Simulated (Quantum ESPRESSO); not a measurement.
# 2H-WSeTe, 2 layers, AA' stacking: a series in the field along the normal, part 3 of 4

Wanted: a table for 2H-WSeTe, 2 layers, AA' stacking against the field along the normal, and what can be fitted to it.

Quantum ESPRESSO 7.5; plane-wave DFT, PBE, GBRV ultrasoft pseudopotentials.

So far. Step 2 (Relaxing cell and ions of the reference):  The last row is no step: it is a fresh SCF in the final cell with a new plane-wave basis, +2 meV from the row before.

## Step 5: Bands along a path, 0 V/Å

Bands along a path place the edges.

m0.bands.in reads:

```
&control
  prefix = 'm0.bands'
  outdir = './out'
  pseudo_dir = './pseudo'
  calculation = 'bands'
  tefield = .true.
  dipfield = .true.
/
&system
  ibrav = 0
  nat = 6
  ntyp = 3
  ecutwfc = 40
  ecutrho = 200
  occupations = 'smearing'
  smearing = 'fd'
  degauss = 0.002
  edir = 3
  emaxpos = 0.97
  eopreg = 0.04
  eamp = 0.0
  nbnd = 32
/
&electrons
  conv_thr = 1e-07
  mixing_beta = 0.4
  electron_maxstep = 120
  mixing_mode = 'local-TF'
/
ATOMIC_SPECIES
  Te  127.6000  te_pbe_v1.uspp.F.UPF
  W   183.8400  w_pbe_v1.2.uspp.F.UPF
  Se  78.9710  se_pbe_v1.uspp.F.UPF
CELL_PARAMETERS angstrom
  3.39999782100000 0.00000000000000 0.00000000000000
  -1.69999891000000 2.94448448600000 0.00000000000000
  0.00000000000000 0.00000000000000 27.91509351200000
ATOMIC_POSITIONS crystal
  Te  0.333333333300 0.666666666700 0.317161863600
  W   0.000000000000 0.000000000000 0.384886770300
  Se  0.333333333300 0.666666666700 0.443276819800
  Te  0.000000000000 0.000000000000 0.556653108100
  W   0.333333333300 0.666666666700 0.624446825700
  Se  0.000000000000 0.000000000000 0.682828373800
K_POINTS crystal_b
4
  0.0000000000 0.0000000000 0.0000000000 10
  0.5000000000 0.0000000000 0.0000000000 10
  0.3333333333 0.3333333333 0.0000000000 10
  0.0000000000 0.0000000000 0.0000000000 1
```

On the command line:

```bash
cp -r out/m0.scf.save out/m0.bands.save
cp out/m0.scf.xml out/m0.bands.xml
OMP_NUM_THREADS=1 mpirun -n 4 pw.x -nk 4 -in m0.bands.in > m0.bands.out
```

What it wrote:

```text
[banner, memory and clock lines left out]
Program PWSCF v.7.5 starts

          URL

     Presently no symmetry can be used with electric field

     Atomic positions and unit cell read from directory:
     ./out/m0.bands.save/

     G-vector sticks info

     bravais-lattice index     =            0
     lattice parameter (alat)  =       6.4251  a.u.
     unit-cell volume          =    1885.9214 (a.u.)^3
     number of atoms/cell      =            6
     number of atomic types    =            3
     number of electrons       =        52.00
     number of Kohn-Sham states=           32
     kinetic-energy cutoff     =      40.0000  Ry
     charge density cutoff     =     200.0000  Ry
     Exchange-correlation= SLA  PW   PBE  PBE
                           (   1   4   3   4   0   0   0)

     celldm(1)=   6.425065  celldm(2)=   0.000000  celldm(3)=   0.000000
     celldm(4)=   0.000000  celldm(5)=   0.000000  celldm(6)=   0.000000

     crystal axes: (cart. coord. in units of alat)
               a(1) = (   1.000000   0.000000   0.000000 )
               a(2) = (  -0.500000   0.866025   0.000000 )
               a(3) = (   0.000000   0.000000   8.210327 )

     reciprocal axes: (cart. coord. in units 2 pi/alat)
               b(1) = (  1.000000  0.577350 -0.000000 )
               b(2) = (  0.000000  1.154701  0.000000 )
               b(3) = (  0.000000 -0.000000  0.121798 )

     PseudoPot. # 1 for Te read from file:
     ./pseudo/te_pbe_v1.uspp.F.UPF
     Pseudo is Ultrasoft + core correction, Zval =  6.0
     Generated by new atomic code, or converted to UPF format
     Using radial grid of  891 points,  5 beta functions with:
                l(1) =   0
                l(2) =   0
                l(3) =   1
                l(4) =   1
                l(5) =   2
     Q(r) pseudized with  6 coefficients,  rinner =    1.800   1.800   1.800
                                                       1.800   1.800

     PseudoPot. # 2 for W  read from file:
     ./pseudo/w_pbe_v1.2.uspp.F.UPF
     Pseudo is Ultrasoft + core correction, Zval = 14.0
     Generated by new atomic code, or converted to UPF format
     Using radial grid of  923 points,  8 beta functions with:
                l(1) =   0
                l(2) =   0
                l(3) =   0
                l(4) =   1
                l(5) =   1
                l(6) =   2
                l(7) =   2
                l(8) =   3
     Q(r) pseudized with  6 coefficients,  rinner =    1.350   1.350   1.350
                                                       1.350   1.350   1.350
                                                       1.350

     PseudoPot. # 3 for Se read from file:
     ./pseudo/se_pbe_v1.uspp.F.UPF
     Pseudo is Ultrasoft + core correction, Zval =  6.0
     Generated by new atomic code, or converted to UPF format
     Using radial grid of  877 points,  6 beta functions with:
                l(1) =   0
                l(2) =   0
                l(3) =   1
                l(4) =   1
                l(5) =   2
                l(6) =   2
     Q(r) pseudized with  8 coefficients,  rinner =    1.300   1.300   1.300
                                                       1.300   1.300

     atomic species   valence    mass     pseudopotential
     Te                6.00   127.60000     Te( 1.00)
     W                14.00   183.84000     W ( 1.00)
     Se                6.00    78.97100     Se( 1.00)

     No symmetry found

   Cartesian axes

     site n.     atom                  positions (alat units)
         1        Te     tau(   1) = (   0.0000000   0.5773503   2.6040026  )
         2        W      tau(   2) = (   0.0000000   0.0000000   3.1600462  )
         3        Se     tau(   3) = (   0.0000000   0.5773503   3.6394476  )
         4        Te     tau(   4) = (   0.0000000   0.0000000   4.5703040  )
         5        W      tau(   5) = (   0.0000000   0.5773503   5.1269126  )
         6        Se     tau(   6) = (   0.0000000   0.0000000   5.6062442  )

     number of k points=    31  Fermi-Dirac smearing, width (Ry)=  0.0020
                       cart. coord. in units 2pi/alat
        k(    1) = (   0.0000000   0.0000000   0.0000000), wk =   0.0645161
        k(    2) = (   0.0500000   0.0288675   0.0000000), wk =   0.0645161
        k(    3) = (   0.1000000   0.0577350   0.0000000), wk =   0.0645161
        k(    4) = (   0.1500000   0.0866025   0.0000000), wk =   0.0645161
        k(    5) = (   0.2000000   0.1154701   0.0000000), wk =   0.0645161
        k(    6) = (   0.2500000   0.1443376   0.0000000), wk =   0.0645161
        k(    7) = (   0.3000000   0.1732051   0.0000000), wk =   0.0645161
        k(    8) = (   0.3500000   0.2020726   0.0000000), wk =   0.0645161
        k(    9) = (   0.4000000   0.2309401   0.0000000), wk =   0.0645161
        k(   10) = (   0.4500000   0.2598076   0.0000000), wk =   0.0645161
        k(   11) = (   0.5000000   0.2886751   0.0000000), wk =   0.0645161
        k(   12) = (   0.4833333   0.3175426   0.0000000), wk =   0.0645161
        k(   13) = (   0.4666667   0.3464102   0.0000000), wk =   0.0645161
        k(   14) = (   0.4500000   0.3752777   0.0000000), wk =   0.0645161
        k(   15) = (   0.4333333   0.4041452   0.0000000), wk =   0.0645161
        k(   16) = (   0.4166667   0.4330127   0.0000000), wk =   0.0645161
        k(   17) = (   0.4000000   0.4618802   0.0000000), wk =   0.0645161
        k(   18) = (   0.3833333   0.4907477   0.0000000), wk =   0.0645161
        k(   19) = (   0.3666667   0.5196152   0.0000000), wk =   0.0645161
        k(   20) = (   0.3500000   0.5484828   0.0000000), wk =   0.0645161
        k(   21) = (   0.3333333   0.5773503   0.0000000), wk =   0.0645161
        k(   22) = (   0.3000000   0.5196152   0.0000000), wk =   0.0645161
        k(   23) = (   0.2666667   0.4618802   0.0000000), wk =   0.0645161
        k(   24) = (   0.2333333   0.4041452   0.0000000), wk =   0.0645161
        k(   25) = (   0.2000000   0.3464102   0.0000000), wk =   0.0645161
        k(   26) = (   0.1666667   0.2886751   0.0000000), wk =   0.0645161
        k(   27) = (   0.1333333   0.2309401   0.0000000), wk =   0.0645161
        k(   28) = (   0.1000000   0.1732051   0.0000000), wk =   0.0645161
        k(   29) = (   0.0666667   0.1154701   0.0000000), wk =   0.0645161
        k(   30) = (   0.0333333   0.0577350   0.0000000), wk =   0.0645161
        k(   31) = (   0.0000000   0.0000000   0.0000000), wk =   0.0645161

     Dense  grid:    90063 G-vectors     FFT dimensions: (  30,  30, 240)

     Smooth grid:    64347 G-vectors     FFT dimensions: (  25,  25, 216)

     The potential is recalculated from file :
[...]
k = 0.4500 0.2598 0.0000 (  8034 PWs)   bands (ev):

   -71.6493 -71.0345 -35.9375 -35.8607 -35.8202 -35.3220 -35.2430 -35.2048
   -10.3808  -9.7006  -8.5523  -7.9552  -3.8023  -3.1749  -2.6564  -2.1101
    -1.5786  -0.8939  -0.3916   0.2373   0.2548   0.8604   1.3253   1.7529
     1.9646   2.3978   4.4473   4.5057   5.1112   5.1259   5.6515   6.2377

          k = 0.5000 0.2887 0.0000 (  8038 PWs)   bands (ev):

   -71.6491 -71.0344 -35.9413 -35.8600 -35.8211 -35.3258 -35.2424 -35.2057
   -10.3381  -9.6589  -8.4637  -7.8676  -3.9330  -3.3090  -2.7362  -2.1646
    -1.5738  -0.8757  -0.4185   0.2278   0.2342   0.8655   1.3563   1.7736
     2.0121   2.4208   4.5205   4.5345   5.1403   5.2391   5.5484   6.0822

          k = 0.4833 0.3175 0.0000 (  8010 PWs)   bands (ev):

   -71.6491 -71.0344 -35.9407 -35.8598 -35.8220 -35.3252 -35.2421 -35.2066
   -10.3340  -9.6549  -8.4565  -7.8605  -3.9180  -3.2947  -2.7328  -2.1593
    -1.5708  -0.8729  -0.4419   0.1852   0.2558   0.8705   1.2350   1.8185
     1.8870   2.4713   4.4908   4.5782   5.1224   5.2719   5.5573   6.0669

          k = 0.4667 0.3464 0.0000 (  8010 PWs)   bands (ev):

   -71.6490 -71.0343 -35.9391 -35.8595 -35.8252 -35.3236 -35.2419 -35.2099
   -10.3220  -9.6431  -8.4353  -7.8393  -3.8735  -3.2523  -2.7232  -2.1442
    -1.5623  -0.8667  -0.5052   0.1098   0.2715   0.8689   0.9689   1.5965
     1.8929   2.5449   4.4546   4.6474   5.0930   5.3309   5.5853   5.9443

          k = 0.4500 0.3753 0.0000 (  8018 PWs)   bands (ev):

   -71.6490 -71.0342 -35.9366 -35.8591 -35.8304 -35.3211 -35.2415 -35.2151
   -10.3030  -9.6244  -8.4011  -7.8052  -3.8002  -3.1828  -2.7096  -2.1216
    -1.5498  -0.8656  -0.5892   0.0085   0.2819   0.5798   0.9106   1.2295
     1.9489   2.5995   4.4058   4.7266   5.0572   5.3616   5.6124   5.7762

          k = 0.4333 0.4041 0.0000 (  8014 PWs)   bands (ev):

   -71.6489 -71.0341 -35.9329 -35.8586 -35.8373 -35.3174 -35.2410 -35.2219
   -10.2783  -9.6000  -8.3558  -7.7599  -3.6997  -3.0882  -2.6949  -2.0953
    -1.5356  -0.8892  -0.6635  -0.1165   0.1899   0.2849   0.8234   0.9185
     1.9941   2.6401   4.3373   4.7968   5.0011   5.2808   5.5808   5.8237

          k = 0.4167 0.4330 0.0000 (  8004 PWs)   bands (ev):

   -71.6487 -71.0340 -35.9284 -35.8580 -35.8454 -35.3129 -35.2404 -35.2300
   -10.2497  -9.5718  -8.3021  -7.7063  -3.5742  -2.9725  -2.6826  -2.0709
    -1.5233  -0.9528  -0.7102  -0.3330  -0.1131   0.2629   0.4284   0.9196
     2.0378   2.6779   4.2463   4.8141   4.9161   5.1673   5.5918   5.9424

          k = 0.4000 0.4619 0.0000 (  8024 PWs)   bands (ev):

   -71.6486 -71.0339 -35.9233 -35.8574 -35.8547 -35.3078 -35.2399 -35.2392
   -10.2195  -9.5422  -8.2438  -7.6481  -3.4275  -2.8450  -2.6715  -2.0551
    -1.5208  -1.0332  -0.8112  -0.6297  -0.2421   0.0011   0.2987   0.9106
     2.0877   2.7212   4.1368   4.7165   4.8278   5.1607   5.5848   5.9145

          k = 0.3833 0.4907 0.0000 (  8018 PWs)   bands (ev):

   -71.6485 -71.0338 -35.9174 -35.8641 -35.8569 -35.3020 -35.2487 -35.2392
   -10.1906  -9.5138  -8.1860  -7.5904  -3.2660  -2.7511  -2.6257  -2.0552
    -1.5545  -1.1156  -1.0688  -0.7779  -0.3179  -0.2746   0.2789   0.8920
     2.1475   2.7738   4.0191   4.5887   4.7243   5.2228   5.5317   5.9368

          k = 0.3667 0.5196 0.0000 (  8036 PWs)   bands (ev):

   -71.6484 -71.0337 -35.9112 -35.8736 -35.8565 -35.2957 -35.2582 -35.2388
   -10.1659  -9.4896  -8.1350  -7.5395  -3.1018  -2.7451  -2.5015  -2.0780
    -1.6897  -1.2593  -1.1380  -0.9726  -0.3954  -0.3658   0.2620   0.8678
     2.2127   2.8319   3.9076   4.4899   4.6181   5.2943   5.4823   6.0000

          k = 0.3500 0.5485 0.0000 (  8048 PWs)   bands (ev):

   -71.6484 -71.0336 -35.9052 -35.8818 -35.8563 -35.2897 -35.2663 -35.2386
   -10.1488  -9.4728  -8.0983  -7.5028  -2.9603  -2.7694  -2.3726  -2.1294
    -1.8658  -1.2955  -1.1665  -1.1483  -0.4255  -0.3923   0.2485   0.8458
     2.2684   2.8822   3.8229   4.4317   4.5359   5.3386   5.4731   6.0540

          k = 0.3333 0.5774 0.0000 (  8058 PWs)   bands (ev):

   -71.6483 -71.0336 -35.9022 -35.8857 -35.8562 -35.2867 -35.2702 -35.2385
   -10.1424  -9.4665  -8.0843  -7.4888  -2.8947  -2.7914  -2.3020  -2.1794
    -1.9363  -1.3043  -1.2188  -1.1651  -0.4292  -0.4009   0.2429   0.8362
     2.2918   2.9036   3.7901   4.4130   4.5044   5.3506   5.4815   6.0732

          k = 0.3000 0.5196 0.0000 (  8042 PWs)   bands (ev):

   -71.6484 -71.0337 -35.9090 -35.8750 -35.8567 -35.2935 -35.2596 -35.2391
   -10.1733  -9.4967  -8.1535  -7.5578  -3.0208  -2.7223  -2.4306  -2.0657
    -1.7054  -1.2688  -1.1752  -1.0290  -0.4228  -0.3763   0.2773   0.8876
     2.1948   2.8099   3.9108   4.4677   4.6216   5.2234   5.5027   5.9857

          k = 0.2667 0.4619 0.0000 (  7990 PWs)   bands (ev):

   -71.6488 -71.0341 -35.9128 -35.8588 -35.8583 -35.2973 -35.2433 -35.2407
   -10.2752  -9.5963  -8.3719  -7.7749  -3.0516  -2.5344  -2.4403  -1.8794
    -1.4694  -1.2158  -1.0473  -0.7365  -0.3345  -0.3024   0.4087   1.0388
     2.0088   2.6218   4.0496   4.5231   4.7539   5.0874   5.5539   5.7402

          k = 0.2333 0.4041 0.0000 (  8027 PWs)   bands (ev):

   -71.6495 -71.0347 -35.9088 -35.8616 -35.8428 -35.2933 -35.2440 -35.2274
   -10.4507  -9.7682  -8.7066  -8.1062  -2.8786  -2.2625  -2.1706  -1.7231
    -1.4504  -1.2345  -0.7533  -0.5043  -0.2717   0.1344   0.6222   1.2444
     1.8825   2.4936   3.8868   4.4461   4.7286   5.1969   5.3603   5.7170

          k = 0.2000 0.3464 0.0000 (  8039 PWs)   bands (ev):

   -71.6504 -71.0356 -35.8957 -35.8660 -35.8276 -35.2802 -35.2483 -35.2122
   -10.6870 -10.0006  -9.0898  -8.4826  -2.5811  -2.0677  -1.8410  -1.6945
    -1.2914  -0.9670  -0.7995  -0.1623   0.0491   0.6538   0.8402   1.4514
     1.8343   2.4597   3.6931   4.3143   4.6271   5.1011   5.3178   5.6648

          k = 0.1667 0.2887 0.0000 (  8083 PWs)   bands (ev):

   -71.6514 -71.0367 -35.8757 -35.8711 -35.8143 -35.2602 -35.2535 -35.1989
   -10.9595 -10.2702  -9.4616  -8.8443  -2.5924  -1.9824  -1.7451  -1.3504
    -0.9767  -0.6749  -0.3711   0.0555   0.5247   0.9434   1.1625   1.5970
     1.8224   2.4530   3.7310   4.3354   4.5464   5.0037   5.3034   5.5419

          k = 0.1333 0.2309 0.0000 (  8103 PWs)   bands (ev):

   -71.6526 -71.0379 -35.8770 -35.8506 -35.8031 -35.2593 -35.2352 -35.1878
   -11.2370 -10.5466  -9.7858  -9.1566  -2.9558  -2.0919  -1.4794  -0.8818
    -0.6121  -0.1937   0.1283   0.4612   0.7653   1.1007   1.3917   1.6947
     1.9293   2.4757   4.0061   4.5267   4.6548   5.0635   5.3063   5.4522

          k = 0.1000 0.1732 0.0000 (  8111 PWs)   bands (ev):

   -71.6537 -71.0389 -35.8823 -35.8251 -35.7942 -35.2647 -35.2097 -35.1789
   -11.4882 -10.7982 -10.0449  -9.4046  -3.3099  -2.4105  -1.0173  -0.4859
    -0.2152   0.2118   0.4923   0.8448   0.8963   1.2583   1.4885   1.7946
     2.1904   2.5731   4.4373   4.7598   4.9488   5.2104   5.3787   5.6301

          k = 0.0667 0.1155 0.0000 (  8119 PWs)   bands (ev):

   -71.6545 -71.0398 -35.8867 -35.8030 -35.7880 -35.2690 -35.1877 -35.1727
   -11.6866 -10.9978 -10.2321  -9.5833  -3.5893  -2.6750  -0.6501  -0.1763
     0.2150   0.2524   0.7584   0.8968   1.1920   1.3606   1.7787   1.9222
     2.4004   2.7019   4.8959   5.0252   5.2172   5.4374   5.7127   5.8622

          k = 0.0333 0.0577 0.0000 (  8099 PWs)   bands (ev):

   -71.6551 -71.0404 -35.8895 -35.7880 -35.7840 -35.2718 -35.1727 -35.1687
   -11.8131 -11.1253 -10.3450  -9.6910  -3.7664  -2.8459  -0.4343   0.0567
     0.1732   0.5851   0.8081   0.8713   1.4493   1.4762   2.0192   2.0947
     2.4154   2.8210   5.0836   5.2134   5.6399   5.7078   5.8882   5.9212

          k = 0.0000 0.0000 0.0000 (  8111 PWs)   bands (ev):

   -71.6553 -71.0406 -35.8904 -35.7829 -35.7829 -35.2726 -35.1676 -35.1676
   -11.8565 -11.1690 -10.3828  -9.7270  -3.8269  -2.9047  -0.3661   0.1448
     0.1448   0.7815   0.7815   0.8192   1.5369   1.5369   2.1633   2.1633
     2.3408   2.8646   5.1884   5.1884   5.8589   5.8589   5.9739   5.9739

     XML data file, pseudopotentials, collected wavefunctions

                                        0.00s GPU  (     678 calls)
[key lines of the parts left out:]
Dipole field         -0.0009 Ry au,
```

The job ended after 71 s (4 MPI ranks of Arm Neoverse V1, shared host; peak memory 0.47 GiB; 4.7 min of CPU time).

Numbers from this step:

| Quantity | Value |
| --- | --- |
| valence top, on the run's zero | 2.904 eV |
| conduction bottom, on the run's zero | 3.693 eV |
| gap by band count | 0.7895 eV |

Band numbers count within the set of bands kept for display. Electronic bands along the path, in eV, zero at the highest filled level of the SCF mesh; v1 is the highest filled band, c1 the lowest empty one:

```csv
point,v4,v3,v2,v1,c1,c2,c3,c4
Γ,-0.74,-0.74,-0.56,-0.04,2.29,2.29,2.96,2.96
halfway,-1.62,-1.29,-1.00,-0.75,1.10,1.73,1.80,2.39
M,-1.55,-1.13,-0.89,-0.48,1.62,1.63,2.24,2.34
halfway,-2.47,-1.98,-0.87,-0.23,1.34,1.91,2.01,2.26
K,-2.66,-2.07,-0.61,0.00,0.89,1.51,1.60,2.45
halfway,-1.74,-1.31,-1.08,-0.45,0.83,1.43,1.64,2.10
Γ,-0.74,-0.74,-0.56,-0.04,2.29,2.29,2.96,2.96
```

Along this path the valence top lies at K and the conduction bottom between K and Γ. The valence levels at K and Γ lie only 0.04 eV apart, so strain, functional or spin-orbit coupling can change their order; in real monolayers of this family spin-orbit coupling lifts K.

## Step 6: Self-consistent run, 0.05 V/Å

m1.scf.in reads:

```
&control
  prefix = 'm1.scf'
  outdir = './out'
  pseudo_dir = './pseudo'
  calculation = 'scf'
  tprnfor = .true.
  tefield = .true.
  dipfield = .true.
/
&system
  ibrav = 0
  nat = 6
  ntyp = 3
  ecutwfc = 40
  ecutrho = 200
  occupations = 'smearing'
  smearing = 'fd'
  degauss = 0.002
  edir = 3
  emaxpos = 0.97
  eopreg = 0.04
  eamp = 0.00097235
  nbnd = 32
/
&electrons
  conv_thr = 1e-09
  mixing_beta = 0.4
  electron_maxstep = 120
  mixing_mode = 'plain'
  startingpot = 'file'
/
ATOMIC_SPECIES
  Te  127.6000  te_pbe_v1.uspp.F.UPF
  W   183.8400  w_pbe_v1.2.uspp.F.UPF
  Se  78.9710  se_pbe_v1.uspp.F.UPF
CELL_PARAMETERS angstrom
  3.39999782100000 0.00000000000000 0.00000000000000
  -1.69999891000000 2.94448448600000 0.00000000000000
  0.00000000000000 0.00000000000000 27.91509351200000
ATOMIC_POSITIONS crystal
  Te  0.333333333300 0.666666666700 0.317161863600
  W   0.000000000000 0.000000000000 0.384886770300
  Se  0.333333333300 0.666666666700 0.443276819800
  Te  0.000000000000 0.000000000000 0.556653108100
  W   0.333333333300 0.666666666700 0.624446825700
  Se  0.000000000000 0.000000000000 0.682828373800
K_POINTS automatic
  12 12 1 0 0 0
```

On the command line:

```bash
cp -r out/m0.scf.save out/m1.scf.save
OMP_NUM_THREADS=1 mpirun -n 4 pw.x -nk 4 -in m1.scf.in > m1.scf.out
```

What it wrote:

```text
[banner, memory and clock lines left out]
Program PWSCF v.7.5 starts
[...]
number of electrons       =        52.00
     number of Kohn-Sham states=           32
     kinetic-energy cutoff     =      40.0000  Ry
     charge density cutoff     =     200.0000  Ry
[...]
number of k points=    74  Fermi-Dirac smearing, width (Ry)=  0.0020
[...]
Dense  grid:    90063 G-vectors     FFT dimensions: (  30,  30, 240)
[...]
The initial density is read from file :
[...]
negative rho (up, down):  1.314E-01 0.000E+00
[...]
Starting wfcs are   42 randomized atomic wfcs
[...]
negative rho (up, down):  1.315E-01 0.000E+00
[...]
estimated scf accuracy    <       0.00878600 Ry
[...]
negative rho (up, down):  1.315E-01 0.000E+00
[...]
estimated scf accuracy    <       0.15989449 Ry
[...]
negative rho (up, down):  1.315E-01 0.000E+00
[...]
estimated scf accuracy    <       0.00015148 Ry
[...]
negative rho (up, down):  1.315E-01 0.000E+00
[...]
estimated scf accuracy    <       0.00003554 Ry
[...]
negative rho (up, down):  1.315E-01 0.000E+00
[...]
estimated scf accuracy    <       0.00000891 Ry
[...]
negative rho (up, down):  1.315E-01 0.000E+00
[...]
estimated scf accuracy    <       0.00000300 Ry
[...]
negative rho (up, down):  1.314E-01 0.000E+00
[...]
estimated scf accuracy    <       0.00000019 Ry
[...]
negative rho (up, down):  1.314E-01 0.000E+00
[...]
estimated scf accuracy    <       0.00000027 Ry
[...]
negative rho (up, down):  1.314E-01 0.000E+00
[...]
estimated scf accuracy    <          9.1E-09 Ry
[...]
negative rho (up, down):  1.314E-01 0.000E+00
[...]
estimated scf accuracy    <       0.00000002 Ry
[...]
negative rho (up, down):  1.314E-01 0.000E+00
[...]
estimated scf accuracy    <          1.3E-09 Ry
[...]
negative rho (up, down):  1.314E-01 0.000E+00
[...]
Computed dipole along edir(3) :
        Dipole               -0.0780 Ry au,         -0.1983 Debye
        Dipole field         -0.0005 Ry au,
        E field amplitude [Ha a.u.]:  9.7235E-04
        Potential amp.        0.1511 Ry
        Total length         50.6418 bohr
[...]
the Fermi energy is     3.3011 ev
!    total energy              =    -458.58667393 Ry
     estimated scf accuracy    <          1.9E-10 Ry
     smearing contrib. (-TS)   =      -0.00000000 Ry
     internal energy E=F+TS    =    -458.58667392 Ry
[...]
one-electron contribution =   -2720.70810991 Ry
     hartree contribution      =    1365.80196735 Ry
     xc contribution           =    -170.94321362 Ry
     ewald contribution        =    1067.26248998 Ry
     electric field correction =       0.00019228 Ry
     convergence has been achieved in  12 iterations
     negative rho (up, down):  1.314E-01 0.000E+00
[...]
Total force =     0.008356     Total SCF correction =     0.000092
[...]
```

Wall time 2.7 min (4 MPI ranks); peak memory 1.3 GiB.

This step gave:

```
free energy                          : -6239.3896 eV
Fermi energy                         : 3.301 eV
dipole along the normal              : -0.04128 e·Å
valence top, on the run's zero       : 2.924 eV
conduction bottom, on the run's zero : 3.719 eV
gap by band count                    : 0.7950 eV
```

[end of part 3 of 4]

[Logs are printed without paths, hosts, clocks, repeated set-up lines and the standing remarks that a program may print on its own settings, such as how far it seeks lower states.]

[Hosts, paths, dates, database ids (printed as entryN), source tags and the programs' standing remarks are cut or masked in the printed files.]

[Maps of the electrostatic potential energy from the unnamed code leave out the sawtooth potential of an applied field or a dipole correction, so their vacuum need not be flat; planar profiles and work functions include it.]
